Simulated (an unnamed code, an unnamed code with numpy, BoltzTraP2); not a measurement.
## K3OF (invented, antiperovskite type): Seebeck coefficient, 300 K against p-type doping, fitted and tested on a withheld row

System: K3OF (invented, antiperovskite type), 1 F, 1 O and 3 K in the cell, space group Pm-3m. Cell as run: a = 5.042, b = 5.042, c = 5.042 Å, angles 90.0, 90.0, 90.0°, 5 atoms. From the study “Band extrema and thermoelectric coefficients of K3OF (invented, antiperovskite type)”.

Method: DFT PBEsol, scalar-relativistic, plane waves, PAW (unnamed code). Settings shared by all rows: cutoff 420 eV. Semilocal functionals usually give gaps that are too small, and light masses that are too light along with them. The structure was built on a prototype and is not known to exist; its stability against other structures was not tested. Without spin–orbit coupling the valence top is threefold; the coupling would split off one band and change the heavy-hole masses.

Boltzmann transport in rigid bands with a constant relaxation time, without phonon drag. Mean of the diagonal.

The table, with one value held back:

| p-type doping (cm⁻³) | Seebeck coefficient, 300 K (μV/K) |
| --- | --- |
| 1.000e17 | 923.8 |
| 1.000e18 | 725.4 |
| 3.000e18 | 630.8 |
| 1.000e19 | 527.3 |
| 3.000e19 | 433.3 |
| 1.000e20 | ? |
| 3.000e20 | 243.7 |
| 1.000e21 | 160.8 |

**Question.** What Seebeck coefficient, 300 K should the row at p-type doping = 1.000e20 cm⁻³ hold? Fit a suitable law to the other rows.

**Law.** For a non-degenerate semiconductor the Seebeck coefficient moves by (k/e) ln 10 = 198 μV/K for each decade of carriers, a straight line in log10 n. Only rows with |S| over 200 μV/K (a picked bound, near the onset of degeneracy) and past any maximum of |S| are used. In symbols, S = c0 + c1 log10 n, with Seebeck coefficient, 300 K in μV/K.

**Fit.** Least squares on 6 rows: the means are 18.7385 for log10 n and 580.717 for the value; the sums about the means are Sxx = 7.27229 and Sxy = -1425.13. So c1 = Sxy/Sxx = -195.968 and c0 = 580.717 − c1 × 18.7385 = 4252.86.

| p-type doping (cm⁻³) | log10 n | computed | fit | computed − fit |
| --- | --- | --- | --- | --- |
| 1.000e17 | 17 | 923.8 | 921.40 | 2.40 |
| 1.000e18 | 18 | 725.4 | 725.44 | -0.04 |
| 3.000e18 | 18.477 | 630.8 | 631.96 | -1.16 |
| 1.000e19 | 19 | 527.3 | 529.47 | -2.17 |
| 3.000e19 | 19.477 | 433.3 | 435.99 | -2.69 |
| 3.000e20 | 20.477 | 243.7 | 240.02 | 3.68 |

The slope is -196 μV/K a decade, 99 % of the non-degenerate 198.

**Prediction.** At p-type doping = 1.000e20 cm⁻³, log10 n = 20, so the law predicts 333.50 μV/K. The computed value is 331.8 μV/K, 1.70 below the prediction (0.5 % of it). The row lies between fitted rows, so this is an interpolation. The miss is smaller than the rms residual of the fit, 2.33.

Wall times in the study that this comes from, which may hold more runs than are used here (unnamed code, PBEsol, K3OF, 5 atoms, cutoff 420 eV), all on 4 threads of Intel Xeon Platinum 8488C (Sapphire Rapids), shared host:

| run | k-mesh | dense mesh | runs | wall time |
| --- | --- | --- | --- | --- |
| SCF | 4×4×4 | – | 1 | 0.7 s |
| cell relaxation | 6×6×6 | – | 3 | 1.8 to 9.6 s each |
| SCF | 6×6×6 | – | 1 | 0.79 s |
| SCF, dense-mesh levels and bands, from a saved state | 6×6×6 | 10×10×10 | 1 | 2.5 s |
| SCF and states at listed k-points, from a saved state | 6×6×6 | – | 1 | 2.9 s |

[Hosts, paths, dates, database ids (printed as entryN), source tags and the programs' standing remarks are cut or masked in the printed files.]
